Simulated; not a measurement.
# Scatterers in a Cd chain started as a zigzag, part 3 of 3

Which defect blocks the current most, and in which spin?

DFT PBE, plane waves, PAW; relaxation of a chain's period (the session's first sound run).

So far, absolute moment (μB): step 4 (relaxing the junction) 3.93.

### 5. Transmission between the leads

This step: DFT PBE, plane waves, PAW; transmission of a junction in a chain.

The cell is now read as a scatterer between two semi-infinite leads, named by two sites one period apart. The scattering states in its self-consistent potential are matched to the leads' states at each energy. One point across is taken, as for a wire in vacuum.

File input.yaml:

```yaml
crystal:
  lattice:
    - [9.0, 0.0, 0.0]
    - [0.0, 7.5, 0.0]
    - [0.0, 0.0, 43.2207018304]
  atoms:
    - { symbol: Cd, position: [0.451387441, 0.5, 1.0e-10] }
    - { symbol: Cd, position: [0.548612559, 0.5, 0.0714285711] }
    - { symbol: Cd, position: [0.451387441, 0.5, 0.1428571431] }
    - { symbol: Cd, position: [0.548612559, 0.5, 0.2142857141] }
    - { symbol: Cd, position: [0.451387441, 0.5, 0.2857142861] }
    - { symbol: Cd, position: [0.548612559, 0.5, 0.3571428571], spin: 0.05 }
    - { symbol: Ti, position: [0.5300291877, 0.5, 0.4263933245], spin: 2.28 }
    - { symbol: Cd, position: [0.4881735029, 0.5, 0.4953959983], spin: 0.05 }
    - { symbol: Cd, position: [0.451387441, 0.5, 0.5714285711] }
    - { symbol: Cd, position: [0.548612559, 0.5, 0.6428571431] }
    - { symbol: Cd, position: [0.451387441, 0.5, 0.7142857141] }
    - { symbol: Cd, position: [0.548612559, 0.5, 0.7857142861] }
    - { symbol: Cd, position: [0.451387441, 0.5, 0.8571428571] }
    - { symbol: Cd, position: [0.548612559, 0.5, 0.9285714286] }
magnetization:
  spin_polarized: true
kpoints:
  mp_grid: { grid: [1, 1, 3] }
scf:
  occupations: { method: fermi_dirac, width: 0.05 }
hamiltonian:
  xc: pbe
output:
  transmission:
    e_range: [-2, 2]
    de: 0.035
    kmesh: [1, 1]
    reduced_basis: true
    leads: [[12, 0]]
  dos: { projected: true, e_range: [-4, 3] }
  write_potential: true
  write_density: true
  volumetric_format: npy
```

Command:

```bash
> dft run input.yaml --threads 4 --pin off --max-ram 8192MiB --backend cpu --events-out ev --progress --plain --runs-dir out
```

Numbers of over 12 decimals in the logs are rounded to 6 here.

What it wrote:

```text
Warning: where an SCF of this run starts from atoms to list the orders of its open shells, Ti (site 6, from 0) starts with 2.00 μB on its 3d shell, in the place of the 2.28 μB that the deck gives it: its open shells can hold no more by Hund's first rule. To start from spheres of the given moment, type scf.initial_density.shell_occupations: []
[...]
Crystal: 14 atoms, lattice volume = 2917.397 Å³
Basis set: ecut = 420 eV, 57079 PW (Γ)
Bands: 165, of which v1, the nominal top of the filled ones, is band 136 counted from 1 (135 counted from 0)
Symmetry: 2 space group operations
[...]
k-points: 2 of 3 (time reversal used)
[...]
Starting moments: Σ|m| = 2.38 μB on 3 of 14 sites
[...]
SCF iter  16: F=-109795.131028 eV  HF=-109795.131028 eV  |F-HF|=4.98e-9  |Δ(HF+E_count)|=   1.57e-8  Δρ=3.38e-7 (↑3.38e-7 ↓1.66e-7)  dr2=8.56e-9  dr2_m=6.10e-10  M=3.847 μB ∫|m|=3.923 μB  ethr=1.92e-11  ⟨swp⟩=4.0  Hψ=1620  notcnv=0
SCF 1 converged in 16 iterations: F = -109795.131028 eV  dr2 = 8.56e-9
[...]
transmission: 108 of 648 steps passed
transmission: 162 of 648 steps passed
[...]
transmission: 648 of 648 steps passed
Symmetry: 1 space group operations
[...]
SCF iter   4: F=-109795.131028 eV  HF=-109795.131028 eV  |F-HF|=9.15e-9  |Δ(HF+E_count)|=   1.92e-7  Δρ=2.91e-7 (↑2.91e-7 ↓9.75e-8)  dr2=9.99e-9  dr2_m=4.71e-10  M=3.847 μB ∫|m|=3.923 μB  ethr=3.14e-12  ⟨swp⟩=1.0  Hψ=1845  notcnv=0
SCF 2 converged in 4 iterations: F = -109795.131028 eV  dr2 = 9.99e-9
WARN: the run takes no state from an SCF along what the orbitals of the run's state read of its open shells (or to have them read: on a GPU, or by another smearing), with 1 of the crystal's symmetry operations given up: the memory left no room for the minimisation of its SCF, so that no field was tried
WARN: The input density's exchange-correlation potential varies sharply where the density is thin. Do not read a vacuum level from v_tot or v_xc, or from such a field of the output density. On a cell that repeats whose density bears no net charge and no dipole along the vacuum's axis use v_es (v_loc + v_h of the components); under efield.dipole_correction with no amplitude use v_es + v_field, which holds any external [...]
Second SCF, for the conductance: iteration 1, dr2 2.743e-2 eV
Second SCF, for the conductance: iteration 2, dr2 2.066e-1 eV
Second SCF, for the conductance: iteration 3, dr2 6.124e-3 eV
Second SCF, for the conductance: iteration 4, dr2 1.157e-3 eV
Second SCF, for the conductance: iteration 5, dr2 1.179e-3 eV
Second SCF, for the conductance: iteration 6, dr2 3.263e-4 eV
Second SCF, for the conductance: iteration 7, dr2 1.127e-4 eV
Second SCF, for the conductance: iteration 8, dr2 1.233e-4 eV
Second SCF, for the conductance: iteration 9, dr2 5.853e-6 eV
Second SCF, for the conductance: iteration 10, dr2 6.100e-7 eV
Second SCF, for the conductance: iteration 11, dr2 1.225e-6 eV
Second SCF, for the conductance: iteration 12, dr2 3.562e-6 eV
Second SCF, for the conductance: iteration 13, dr2 4.674e-7 eV
Second SCF, for the conductance: iteration 14, dr2 5.323e-8 eV
transmission: 108 of 648 steps passed
transmission: 162 of 648 steps passed
[...]
transmission: 648 of 648 steps passed
SCF converged after 16 iterations
the last check of whether an eigenvalue changes by more than its tolerance under the output density was not made (no_room)
Magnetization: 3.8468 μB (137.9234 up, 134.0766 down)
Absolute magnetization: 3.9324 μB (∫|ρ↑−ρ↓|, with the PAW one-centre terms)
[...]
Per-site moments (μB) at R_I (Å): [(0.00137284, 1.323632), (0.00252023, 1.323632), (0.0052061, 1.323632), (0.010683, 1.323632), (0.020996, 1.323632), (0.052120, 1.236561), (2.279817, 1.236561), (0.050879, 1.239992), (0.018394, 1.323632), (0.011594, 1.323632), (0.00609231, 1.323632), (0.00298429, 1.323632), (0.00155637, 1.323632), (0.00110666, 1.323632)]
Free energy (F): -109795.131028 eV
[...]
Internal energy: -109795.100365 eV  (E = F + TS)
E sigma→0 (E₀):  -109795.115696 eV
Entropy (-TS):   -0.030663 eV (-2.190 meV/atom)
Fermi energy:    -1.030481 eV
[...]
--- Band table (eV) ---
  k-point 0 ↑: bands = [... 132 lower, -2.4392, -2.1761, -1.4466, -1.2779, -1.2579, -1.1676, -0.6961, -0.6225, ... 25 higher]
  k-point 1 ↑: bands = [... 132 lower, -2.5601, -2.0982, -1.4695, -1.2781, -1.2579, -1.1676, -0.7025, -0.6022, ... 25 higher]
  k-point 0 ↓: bands = [... 132 lower, -2.3923, -2.1098, -0.8947, -0.5656, -0.3939, -0.3876, -0.1305, -0.1168, ... 25 higher]
  k-point 1 ↓: bands = [... 132 lower, -2.4730, -2.0672, -0.9108, -0.5401, -0.4711, -0.3003, -0.1884, -0.1178, ... 25 higher]
--- Transmission ---
  basis      : 595 plane waves across, 54 finite elements along
  points     : 1, standing for a mesh of 1 x 1
  filling    : by the input's occupations and mesh, since a second SCF (14 iterations) under fermi_dirac of width 0.025852 eV on a mesh of 1 x 1 x 3 was given up (it leaves the leads farther from neutral, as where the junction pins its level). The conductance of leads with a gap can be off by orders of magnitude
[...]
crystal 0  : Cd2, at the sites [12, 0], period 6.1744 Å, over 33.96 Å; its Hamiltonian steps by up to 5.4 meV
[...]
filled         : 238.2 meV over the level at which it is neutral
    channels       : 0.000000e0 up, 0.000000e0 down
[...]
slowest decay  : 0.1196 /Å at (0.0000, 0.0000)
  junction   : crystal 0 to crystal 0, -1.54 to 35.50 Å
    transmission   : 0.000000e0 up, 0.000000e0 down
    error estimate : 0.000000e0 up, 0.000000e0 down from the reduction of the transverse basis, at the most 5.282899e-4 at 1.955000 eV
    conductance    : 1.6499e6 S/m² at 300 K (1.6566e6 on every other energy)
    error estimate : 0.4 % from the energy spacing and 0.0 % from band edges of the leads and from resonances (wavevectors taken as independent; lower de), 0.1 % from the reduction of the transverse basis, 37.6 % from the steps of its leads' Hamiltonians or their offsets (lay more layers), 100.0 % from the distance to neutral
    resistance     : 4.4344e5 Ω µm² beyond half of each lead's own
```

Wall time 7.7 min (4 threads of Arm Neoverse V2, shared host); peak memory 5.9 GiB.

Numbers from this step:

```
energy at zero smearing                                         : -109795.1157 eV
transmission at the energy nearest the Fermi level, spin up     : 0
transmission at the energy nearest the Fermi level, spin down   : 0
channels at the energy nearest the Fermi level, spin up         : 0
channels at the energy nearest the Fermi level, spin down       : 0
step of the lead's Hamiltonian                                  : 5.4 meV
slowest decay in the lead at the energy nearest the Fermi level : 0.1196 Å⁻¹
conductance of the junction                                     : 1.44e-8 G₀
```

The transmission by energy, zero at the Fermi level:

```
energy (eV)  spin up  spin down
     -2.000    0.406      0.231
     -1.790    0.384      0.216
     -1.615    0.359      0.199
     -1.405    0.314      0.170
     -1.195    0.240      0.125
     -0.985    0.107     0.0513
     -0.810        0          0
     -0.600        0          0
     -0.390        0          0
     -0.215        0          0
     -0.005        0          0
      0.205        0          0
      0.415        0          0
      0.590    0.498      0.983
      0.625    0.572      0.999
      0.800    0.956      0.671
      0.905     1.45      0.373
      1.010     1.23      0.108
      1.185    0.885      0.247
      1.395     2.11      0.361
      1.605     2.24      0.730
      1.815     2.34      0.922
```

Open channels of the lead against energy, zero at the Fermi level:

```
energy (eV)  spin up  spin down
     -2.000        1          1
     -1.895        1          1
     -1.790        1          1
     -1.685        1          1
     -1.615        1          1
     -1.510        1          1
     -1.405        1          1
     -1.300        1          1
     -1.195        1          1
     -1.090        1          1
     -0.985        1          1
     -0.915        1          1
     -0.810        0          0
     -0.705        0          0
     -0.600        0          0
     -0.495        0          0
     -0.390        0          0
     -0.285        0          0
     -0.215        0          0
     -0.110        0          0
     -0.005        0          0
      0.100        0          0
      0.205        0          0
      0.310        0          0
      0.415        0          0
      0.485        1          1
      0.590        1          1
      0.695        1          1
      0.800        1          1
      0.905        2          2
      1.010        2          2
      1.115        2          2
      1.185        2          2
      1.290        3          3
      1.395        3          3
      1.500        3          3
      1.605        3          3
      1.710        3          3
      1.815        3          3
      1.885        3          3
```

Projected DOS an atom over height of the atomic layer and energy from the Fermi level. Layers: Cd Cd Cd Cd Cd Cd Ti Cd Cd Cd Cd Cd Cd Cd (hydrogen named only where alone); broadened by a Gaussian of 0.15 eV, since few k-points sample the long cell.

Values in states/eV, 22 rows by 14 columns, each cell a mean:
```
0.04 0.04 0.03 0.03 0.03 0.05 2.66 0.06 0.04 0.04 0.03 0.04 0.04 0.04
0.02 0.02 0.02 0.02 0.03 0.04 2.21 0.04 0.03 0.03 0.02 0.02 0.02 0.02
0.02 0.02 0.02 0.02 0.02 0.03 2.22 0.02 0.02 0.02 0.02 0.02 0.02 0.02
0.02 0.02 0.02 0.03 0.03 0.03 2.55 0.02 0.02 0.03 0.02 0.02 0.02 0.02
0.01 0.01 0.02 0.02 0.02 0.06 2.19 0.06 0.02 0.02 0.02 0.01 0.01 0.01
0.00 0.01 0.01 0.02 0.04 0.12 2.86 0.12 0.03 0.02 0.01 0.01 0.01 0.00
0.00 0.01 0.01 0.02 0.03 0.08 6.54 0.08 0.03 0.02 0.01 0.01 0.00 0.00
0.01 0.02 0.03 0.05 0.09 0.20 4.76 0.19 0.08 0.06 0.03 0.02 0.01 0.01
0.02 0.02 0.03 0.03 0.05 0.10 0.81 0.10 0.05 0.03 0.03 0.03 0.02 0.02
0.32 0.26 0.19 0.11 0.05 0.02 0.09 0.02 0.05 0.11 0.18 0.26 0.31 0.33
0.59 0.54 0.43 0.28 0.14 0.05 0.15 0.04 0.13 0.27 0.42 0.53 0.59 0.61
0.25 0.45 0.59 0.52 0.29 0.09 0.19 0.08 0.28 0.51 0.59 0.47 0.26 0.16
0.23 0.26 0.40 0.49 0.35 0.11 0.20 0.10 0.34 0.49 0.41 0.26 0.22 0.24
0.38 0.10 0.21 0.53 0.52 0.17 0.24 0.15 0.50 0.55 0.23 0.10 0.35 0.56
0.36 0.38 0.16 0.30 0.53 0.24 0.22 0.22 0.52 0.33 0.14 0.36 0.38 0.23
0.36 0.53 0.24 0.20 0.59 0.33 0.24 0.30 0.59 0.23 0.21 0.52 0.39 0.20
0.26 0.35 0.56 0.13 0.51 0.45 0.26 0.43 0.54 0.13 0.53 0.40 0.22 0.57
0.50 0.28 0.55 0.33 0.37 0.58 0.27 0.62 0.41 0.28 0.57 0.28 0.49 0.34
0.47 0.47 0.37 0.60 0.23 0.74 0.28 0.85 0.27 0.55 0.42 0.44 0.49 0.41
0.46 0.64 0.37 0.76 0.23 0.90 0.31 1.11 0.30 0.70 0.42 0.61 0.47 0.59
0.70 0.56 0.79 0.56 0.52 1.06 0.32 1.24 0.70 0.51 0.75 0.62 0.68 0.61
0.68 1.01 0.86 0.34 0.97 1.13 0.31 1.16 1.21 0.46 0.62 1.02 0.84 0.59
```
Columns: height of the atomic layer (Å) from 4.3e-9 to 40.1; rows upwards: energy from the Fermi level (eV) from -3.98 to 1.47.

The conductance is 1.4e-8 G₀, with 0 spin-up and 0 spin-down channels open in the lead. The lead's Hamiltonian steps by 5.4 meV, which the program lets pass, though it counts in the error estimate. The largest term of the program's error estimate is 100 %.

### 6. The open system

This step: DFT PBE, plane waves, PAW; transmission of a junction in a chain; changed: output.transmission.de = 1.0, output.transmission.e_range = [-2, 2], scf.max_iter = 80.

The input of the transmission run (one Cd replaced by Ti) is made doubtful on purpose.

input.yaml: that of step 5 with these lines changed.

```diff
@@ -26,2 +26,3 @@
   occupations: { method: fermi_dirac, width: 0.05 }
+  max_iter: 80
 hamiltonian:
@@ -31,3 +32,3 @@
     e_range: [-2, 2]
-    de: 0.035
+    de: 1.0
     kmesh: [1, 1]
```

What it wrote:

```text
[...]
Crystal: 14 atoms, lattice volume = 2917.397 Å³
Basis set: ecut = 420 eV, 57079 PW (Γ)
Bands: 165, of which v1, the nominal top of the filled ones, is band 136 counted from 1 (135 counted from 0)
Symmetry: 2 space group operations
[...]
k-points: 2 of 3 (time reversal used)
[...]
Starting moments: Σ|m| = 2.38 μB on 3 of 14 sites
[...]
SCF iter  16: F=-109795.131028 eV  HF=-109795.131028 eV  |F-HF|=4.98e-9  |Δ(HF+E_count)|=   1.57e-8  Δρ=3.38e-7 (↑3.38e-7 ↓1.66e-7)  dr2=8.56e-9  dr2_m=6.10e-10  M=3.847 μB ∫|m|=3.923 μB  ethr=1.92e-11  ⟨swp⟩=4.0  Hψ=1620  notcnv=0
SCF 1 converged in 16 iterations: F = -109795.131028 eV  dr2 = 8.56e-9
[...]
transmission: 162 of 648 steps passed
transmission: 216 of 648 steps passed
[...]
transmission: 648 of 648 steps passed
Symmetry: 1 space group operations
[...]
SCF iter   4: F=-109795.131028 eV  HF=-109795.131028 eV  |F-HF|=9.15e-9  |Δ(HF+E_count)|=   1.92e-7  Δρ=2.91e-7 (↑2.91e-7 ↓9.75e-8)  dr2=9.99e-9  dr2_m=4.71e-10  M=3.847 μB ∫|m|=3.923 μB  ethr=3.14e-12  ⟨swp⟩=1.0  Hψ=1845  notcnv=0
SCF 2 converged in 4 iterations: F = -109795.131028 eV  dr2 = 9.99e-9
[...]
SCF converged after 16 iterations
[...]
Magnetization: 3.8468 μB (137.9234 up, 134.0766 down)
Absolute magnetization: 3.9324 μB (∫|ρ↑−ρ↓|, with the PAW one-centre terms)
[...]
Per-site moments (μB) at R_I (Å): [(0.00137284, 1.323632), (0.00252023, 1.323632), (0.0052061, 1.323632), (0.010683, 1.323632), (0.020996, 1.323632), (0.052120, 1.236561), (2.279817, 1.236561), (0.050879, 1.239992), (0.018394, 1.323632), (0.011594, 1.323632), (0.00609231, 1.323632), (0.00298429, 1.323632), (0.00155637, 1.323632), (0.00110666, 1.323632)]
Free energy (F): -109795.131028 eV
[...]
Internal energy: -109795.100365 eV  (E = F + TS)
E sigma→0 (E₀):  -109795.115696 eV
Entropy (-TS):   -0.030663 eV (-2.190 meV/atom)
Fermi energy:    -1.030481 eV
[...]
--- Band table (eV) ---
  k-point 0 ↑: bands = [... 132 lower, -2.4392, -2.1761, -1.4466, -1.2779, -1.2579, -1.1676, -0.6961, -0.6225, ... 25 higher]
  k-point 1 ↑: bands = [... 132 lower, -2.5601, -2.0982, -1.4695, -1.2781, -1.2579, -1.1676, -0.7025, -0.6022, ... 25 higher]
  k-point 0 ↓: bands = [... 132 lower, -2.3923, -2.1098, -0.8947, -0.5656, -0.3939, -0.3876, -0.1305, -0.1168, ... 25 higher]
  k-point 1 ↓: bands = [... 132 lower, -2.4730, -2.0672, -0.9108, -0.5401, -0.4711, -0.3003, -0.1884, -0.1178, ... 25 higher]
--- Transmission ---
  basis      : 595 plane waves across, 54 finite elements along
  points     : 1, standing for a mesh of 1 x 1
[...]
channels       : 0.000000e0 up, 0.000000e0 down
    conductance    : none, the energies end too early or step too widely for 300 K: set another output.transmission.e_range or a lower de, or, where they end at an eighth of basis.ecutwfc, a higher one
    slowest decay  : 0.1197 /Å at (0.0000, 0.0000)
  junction   : crystal 0 to crystal 0, -1.54 to 35.50 Å
    transmission   : 0.000000e0 up, 0.000000e0 down
[...]
```

Run time: 2.9 min. Hardware: 4 threads; peak memory 5.6 GiB; 11 min of CPU time.

The run finished. A setting was moved off its sound value on purpose, so it serves as a test and not as the result.

The fault put into the input: an energy step too wide for a conductance (output.transmission.de = 1.0 and output.transmission.e_range = [-2, 2]).

Side by side:

```
                                                             quantity  this run  sound run  difference
slowest decay in the lead at the energy nearest the Fermi level (Å⁻¹)    0.1197     0.1196      1.0e-4
```

### 7. What came out

```json
{
 "conductance of the perfect wire": "2.0e-11 G₀",
 "conductance, one Cd replaced by Ti": "1.4e-8 G₀ (one error term of 100 %, so a rough value at best)"
}
```

In words: Summed over the computed window, 42 % of the lead's open channels pass the defect. The undoped leads have a gap, so the conductance at their level is exponentially small; the transmission in the bands is what a gate or doping would reach. Transport is coherent and elastic here: the atoms are frozen, so scattering by vibrations plays no part. In 1 junction run the lead taken from the cell conducts 5.4e-8 G₀ against 2.0e-11 G₀ for the perfect chain's own run, a sign of another magnetic state or a shifted level there. No search over magnetic orders was made; another may lie lower. One term of the program's error estimate for a conductance, of a junction or of the perfect wire, reaches 100 % in this session. The second SCF at the leads' temperature was given up in a run, so its level rests on the typed smearing.

[Logs are printed without paths, hosts, clocks, repeated set-up lines and the standing remarks that a program may print on its own settings, such as how far it seeks lower states.]

[Hosts, paths, dates, database ids (printed as entryN), source tags and the programs' standing remarks are cut or masked in the printed files.]
